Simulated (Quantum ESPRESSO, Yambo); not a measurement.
# Quasiparticle gap of SbSeBr (1T monolayer (Janus)) in Yambo, part 2 of 3

Aim: the G0W0 gap of SbSeBr (1T monolayer (Janus)) on PBE, step by step.

Quantum ESPRESSO 7.5 and Yambo 5.3.0; PBE and many-body steps on it, plane waves. Known limits of the many-body steps: not at the basis limit; no spin-orbit coupling.

So far. Step 2 (Ground state): The gap is indirect, with the least direct gap 0.46 eV higher. Step 3 (Bands along the symmetry lines): The gap is 1.209 eV, +0.015 eV from the run before at this level.

## Step 4: Empty states on the mesh, 6×6×1 mesh, 93 bands

Level of this step: DFT, PBE, plane waves, norm-conserving pseudopotentials (Quantum ESPRESSO).

The sums over transitions need many empty states on a uniform mesh; this step solves for them.

Contents of pw.in:

```
&control
  calculation = 'nscf'
  prefix = 'x'
  outdir = 'o'
  pseudo_dir = 'pseudo'
/
&system
  ibrav = 0
  nat = 3
  ntyp = 3
  ecutwfc = 104.0
  nbnd = 93
  force_symmorphic = .true.
/
&electrons
  conv_thr = 1e-9
  electron_maxstep = 80
  diago_full_acc = .true.
  diago_thr_init = 5e-6
/
ATOMIC_SPECIES
  Sb 121.76 Sb.upf
  Se 78.971 Se.upf
  Br 79.904 Br.upf
CELL_PARAMETERS angstrom
  4.0798103678 0.0000000000 0.0000000000
  -2.0399051839 3.5332194211 0.0000000000
  0.0000000000 0.0000000000 15.0000000000
ATOMIC_POSITIONS crystal
  Sb 0.0000000000 0.0000000000 0.5078801991
  Se 0.3333333333 0.6666666667 0.6100430358
  Br 0.6666666667 0.3333333333 0.3820767651
K_POINTS automatic
  6 6 1 0 0 0
```

Run with:

```sh
> OMP_NUM_THREADS=1 mpirun -n 4 pw.x -nk 4 -in pw.in > pw.out
```

The log of the run:

```text
[banner, memory and clock lines left out]
Program PWSCF v.7.5 starts

     Atomic positions and unit cell read from directory:
     o/x.save/

     Message from routine setup:
     using ibrav=0 with symmetry is DISCOURAGED, use correct ibrav instead

     G-vector sticks info

     bravais-lattice index     =            0
     lattice parameter (alat)  =       7.7097  a.u.
     unit-cell volume          =    1459.1450 (a.u.)^3
     number of atoms/cell      =            3
     number of atomic types    =            3
     number of electrons       =        64.00
     number of Kohn-Sham states=           93
     kinetic-energy cutoff     =     104.0000  Ry
     charge density cutoff     =     416.0000  Ry
     Exchange-correlation= PBE
                           (   1   4   3   4   0   0   0)

     celldm(1)=   7.709724  celldm(2)=   0.000000  celldm(3)=   0.000000
     celldm(4)=   0.000000  celldm(5)=   0.000000  celldm(6)=   0.000000

     crystal axes: (cart. coord. in units of alat)
               a(1) = (   1.000000   0.000000   0.000000 )
               a(2) = (  -0.500000   0.866025   0.000000 )
               a(3) = (   0.000000   0.000000   3.676641 )

     reciprocal axes: (cart. coord. in units 2 pi/alat)
               b(1) = (  1.000000  0.577350 -0.000000 )
               b(2) = (  0.000000  1.154701  0.000000 )
               b(3) = (  0.000000 -0.000000  0.271987 )
     Pseudo is Norm-conserving + core correction, Zval = 23.0
     Generated using ONCVPSP code by D. R. Hamann
     Using radial grid of 1434 points,  6 beta functions with:
     Pseudo is Norm-conserving + core correction, Zval = 24.0
     Generated using ONCVPSP code by D. R. Hamann
     Using radial grid of 1214 points,  6 beta functions with:
     Pseudo is Norm-conserving + core correction, Zval = 17.0
     Generated using ONCVPSP code by D. R. Hamann
     Using radial grid of 1098 points,  6 beta functions with:
     Sb               23.00   121.76000     Sb( 1.00)
     Se               24.00    78.97100     Se( 1.00)
     Br               17.00    79.90400     Br( 1.00)

      6 Sym. Ops. (no inversion) found

   Cartesian axes

     site n.     atom                  positions (alat units)
         1        Sb     tau(   1) = (   0.0000000   0.0000000   1.8672934  )
         2        Se     tau(   2) = (  -0.0000000   0.5773503   2.2429095  )
         3        Br     tau(   3) = (   0.5000000   0.2886751   1.4047593  )

     number of k points=     7
                       cart. coord. in units 2pi/alat
        k(    1) = (   0.0000000   0.0000000   0.0000000), wk =   0.0555556
        k(    2) = (   0.0000000   0.1924501   0.0000000), wk =   0.3333333
        k(    3) = (   0.0000000   0.3849002   0.0000000), wk =   0.3333333
        k(    4) = (   0.0000000  -0.5773503   0.0000000), wk =   0.1666667
        k(    5) = (   0.1666667   0.2886751   0.0000000), wk =   0.3333333
        k(    6) = (   0.1666667   0.4811252   0.0000000), wk =   0.6666667
        k(    7) = (   0.3333333   0.5773503   0.0000000), wk =   0.1111111

     Dense  grid:   208859 G-vectors     FFT dimensions: (  54,  54, 192)

     The potential is recalculated from file :
     o/x.save/charge-density

     Starting wfcs are   35 randomized atomic wfcs +   58 random wfcs

     Band Structure Calculation

     End of band structure calculation

          k = 0.0000 0.0000 0.0000 ( 26241 PWs)   bands (ev):

  -207.6670-147.1513-147.1513-147.1246-144.6485 -97.6074 -97.6074 -97.6065
   -60.4604 -60.4471 -60.4471 -60.4071 -60.4071 -47.3225 -47.3225 -47.2975
   -47.2975 -47.2886 -29.3493 -29.3493 -29.3457 -29.3384 -29.3384 -14.7593
   -13.2397  -7.9638  -2.3848  -1.9564  -1.9564  -1.4736  -1.4736  -0.7692
[...]
24.2664  24.4226  24.5009  24.5009  24.6736

          k = 0.0000 0.1925 0.0000 ( 26202 PWs)   bands (ev):

  -207.6670-147.1513-147.1513-147.1246-144.6485 -97.6074 -97.6074 -97.6065
[...]
23.9788  24.1585  24.5359  24.5757  24.8962

          k = 0.0000 0.3849 0.0000 ( 26104 PWs)   bands (ev):

  -207.6670-147.1513-147.1513-147.1246-144.6485 -97.6074 -97.6074 -97.6065
[...]
20.0984  20.1094  20.5365  21.0567  21.3474  21.6860  21.9792  22.2787
    22.6844  22.7323  22.9652  23.4001  23.6647  23.7597  24.1445  24.5372
    24.7769  24.9610  25.1412  25.4166  25.6642

          k = 0.0000-0.5774 0.0000 ( 26034 PWs)   bands (ev):

     [... further k-points ...]

     highest occupied, lowest unoccupied level (ev):    -0.3490    0.8829

     XML data file, pseudopotentials, collected wavefunctions
```

The job ended after 45 s (4 MPI ranks of Arm Neoverse V2, shared host; peak memory 1.3 GiB).

This step gave:

* gap: 1.232 eV
* k of the valence top: 0, 0.1667, 0
* k of the conduction bottom: 0, 0, 0
* least direct gap: 1.652 eV
* k points computed: 7
* lowest point of the top converged band, above the valence top: 25.02 eV

On this mesh the gap is 1.232 eV. The earlier step found 1.195 eV, so this mesh misses an edge.

## Step 5: Conversion and set-up

This step: Yambo 5.3.0; conversion and set-up on PBE, plane waves, norm-conserving pseudopotentials.

The states are converted to the many-body program's format and the q mesh is built.

Run with:

```sh
> (cd o/x.save; p2y > p2y.log; mv SAVE ../..); yambo > setup.log
```

The log of the run:

```text
 Yambo, version 5.3.0

 [02] CORE Variables Setup
 =========================

  [02.01] Unit cells
  ==================

  Cell kind             :  HCP
  Atoms in the cell     :  Sb  Se  Br
  number of Sb atoms    :  1
  number of Se atoms    :  1
  number of Br atoms    :  1

  List of atomic masses
  Mass of Sb    :  121.7600
  Mass of Se    :  78.97100
  Mass of Br    :  79.90400

  List of atomic coordinates    : [cc]
  Sb1       :   0.00000   0.00000  14.39632  order 1
  Se1       : -0.38549E-09   4.4512       17.292      order 2
  Br1       :   3.85486   2.22561  10.83031  order 3

  Alat factors          :   7.70972   6.67682  28.34589 [a.u.]
  Direct lattice volume :   1459.14    [a.u.]
  Direct lattice vectors:  A[ 1 ]  A[ 2 ]  A[ 3 ]
   A[ 1 ]:  1.000000  0.000000  0.000000  [iru]
   7.709724  0.000000  0.000000  [cc]
   A[ 2 ]: -0.500000  1.000000  0.000000  [iru]
  -3.854862  6.676817  0.000000  [cc]
   A[ 3 ]:  0.000000  0.000000  1.000000  [iru]
    0.00000   0.00000  28.34589  [cc]

  Recip. lattice volume :  0.169997 [a.u.]
  Recip. lattice vectors:  B[ 1 ]  B[ 2 ]  B[ 3 ]
   B[ 1 ]:  1.000000  0.500000  0.000000  [iku]
   0.814969  0.470523 -0.000000  [cc]
   B[ 2 ]:  0.000000  1.000000  0.000000  [iku]
   0.000000  0.941045  0.000000  [cc]
   B[ 3 ]:  0.000000  0.000000  1.000000  [iku]
   0.000000 -0.000000  0.221661  [cc]

  [02.02] Symmetries
  ==================

  Inversion symmetry    : yes
  Spatial inversion     : no
  Inversion index       :   7
  K-space Time-reversal : yes
  Magnetic symmetries   : no
  Time-reversal derived K-space symmetries:   7  12
  Group table correct   : yes
  Symmetries units      :  [cc]

   [S  1]:   1.0000       0.0000       0.0000     -0.21463E-16   1.0000       0.0000       0.0000       0.0000       1.0000
   [S  2]: -0.500000  0.866025  0.000000 -0.866025 -0.500000  0.000000  0.000000  0.000000  1.000000
   [S  3]: -0.500000 -0.866025  0.000000  0.866025 -0.500000  0.000000  0.000000  0.000000  1.000000
   [S  4]:  -1.0000       0.0000       0.0000     -0.11156E-15   1.0000       0.0000       0.0000       0.0000       1.0000
   [S  5]:  0.500000  0.866025  0.000000  0.866025 -0.500000  0.000000  0.000000  0.000000  1.000000
   [S  6]:  0.500000 -0.866025  0.000000 -0.866025 -0.500000  0.000000  0.000000  0.000000  1.000000
   [S* 7]:  -1.0000      -0.0000      -0.0000      0.21463E-16  -1.0000      -0.0000      -0.0000      -0.0000      -1.0000
   [S* 8]:  0.500000 -0.866025 -0.000000  0.866025  0.500000 -0.000000 -0.000000 -0.000000 -1.000000
   [S* 9]:  0.500000  0.866025 -0.000000 -0.866025  0.500000 -0.000000 -0.000000 -0.000000 -1.000000
   [S*10]:   1.0000      -0.0000      -0.0000      0.11156E-15  -1.0000      -0.0000      -0.0000      -0.0000      -1.0000
   [S*11]: -0.500000 -0.866025 -0.000000 -0.866025  0.500000 -0.000000 -0.000000 -0.000000 -1.000000
[...]
K/Q-points units:
  rlu = crystal or reduced units; cc = cartesian coordinates; iku = interal k-units

  K [1]          [rlu]:  0.000000  0.000000  0.000000
         WF components:  26241
  K [2]          [rlu]:  0.000000  0.166667  0.000000
         WF components:  26202
  K [3]          [rlu]:  0.000000  0.333333  0.000000
         WF components:  26104
  K [4]          [rlu]:  0.000000 -0.500000  0.000000
         WF components:  26034
  K [5]          [rlu]:  0.166667  0.166667  0.000000
         WF components:  26131
  K [6]          [rlu]:  0.166667  0.333333  0.000000
         WF components:  26082
  K [7]          [rlu]:  0.333333  0.333333  0.000000
         WF components:  26142

  [02.05] Energies & Occupations
  ==============================

  [X] === General ===
  [X] Electronic Temperature                        :  0.000000  0.000000 [eV K]
  [X] Bosonic    Temperature                        :  0.000000  0.000000 [eV K]
  [X] Finite Temperature mode                       : no
  [X] El. density                                   :  0.29599E+24 [cm-3]
  [X] Fermi Level                                   : -0.349020 [eV]

  [X] === Gaps and Widths ===
  [X] Conduction Band Min                           :  1.231934 [eV]
  [X] Valence Band Max                              :  0.000000 [eV]
  [X] Filled Bands                                  :   32
  [X] Empty Bands                                   :   33   93
  [X] Direct Gap                                    :  1.652163 [eV]
  [X] Direct Gap localized at k                     :  1
  [X] Indirect Gap                                  :  1.231934 [eV]
  [X] Indirect Gap between kpts                     :  2  1
  [X] Last valence band width                       :  0.881130 [eV]
  [X] 1st conduction band width                     :  1.790645 [eV]

  E @ K [1]:  [eV]
  -207.3179 -146.8022 -146.8022 -146.7756 -144.2995  -97.2584  -97.2584  -97.2574
[...]
occ @ K [1]
[...]
E @ K [2]:  [eV]
[...]
occ @ K [2]
[...]
E @ K [3]:  [eV]
[...]
occ @ K [3]
[...]
E @ K [4]:  [eV]
[...]
occ @ K [4]
[...]
E @ K [5]:  [eV]
[...]
occ @ K [5]
[...]
E @ K [6]:  [eV]
[...]
occ @ K [6]
[...]
E @ K [7]:  [eV]
[...]
occ @ K [7]
[...]
0.000000  0.000000  0.000000  0.000000  0.000000  0.000000  0.000000  0.000000
   0.000000  0.000000  0.000000  0.000000  0.000000  0.000000  0.000000  0.000000

 [03] Transferred momenta grid and indexing
 ==========================================

 IBZ Q-points                                      :   7
 BZ  Q-points                                      :   36

 K/Q-points units:
 rlu = crystal or reduced units; cc = cartesian coordinates; iku = interal k-units

 Q [1]          [rlu]:  0.000000  0.000000  0.000000
 Q [2]          [rlu]: -0.41305E-17  0.16667       0.0000
 Q [3]          [rlu]: -0.82610E-17  0.33333       0.0000
 Q [4]          [rlu]:  0.12392E-16 -0.50000       0.0000
 Q [5]          [rlu]:  0.166667  0.166667  0.000000
 Q [6]          [rlu]:  0.166667  0.333333  0.000000
 Q [7]          [rlu]:  0.333333  0.333333  0.000000

  [03.01] X indexes
  =================

   [03.01.01] Sigma indexes
   ========================

 [06] Game Over & Game summary
```

(Part 2 of 3 ends here.)

[Paths, hosts, dates, memory and timing lines, banners, echoed tables and standing remarks are left out of the program output.]

[Logs are printed without paths, hosts, clocks, repeated set-up lines and the standing remarks that a program may print on its own settings, such as how far it seeks lower states.]

[Runs of the session that timed out or met a known fault of the program may be left out.]

[Hosts, paths, dates, database ids (printed as entryN), source tags and the programs' standing remarks are cut or masked in the printed files.]
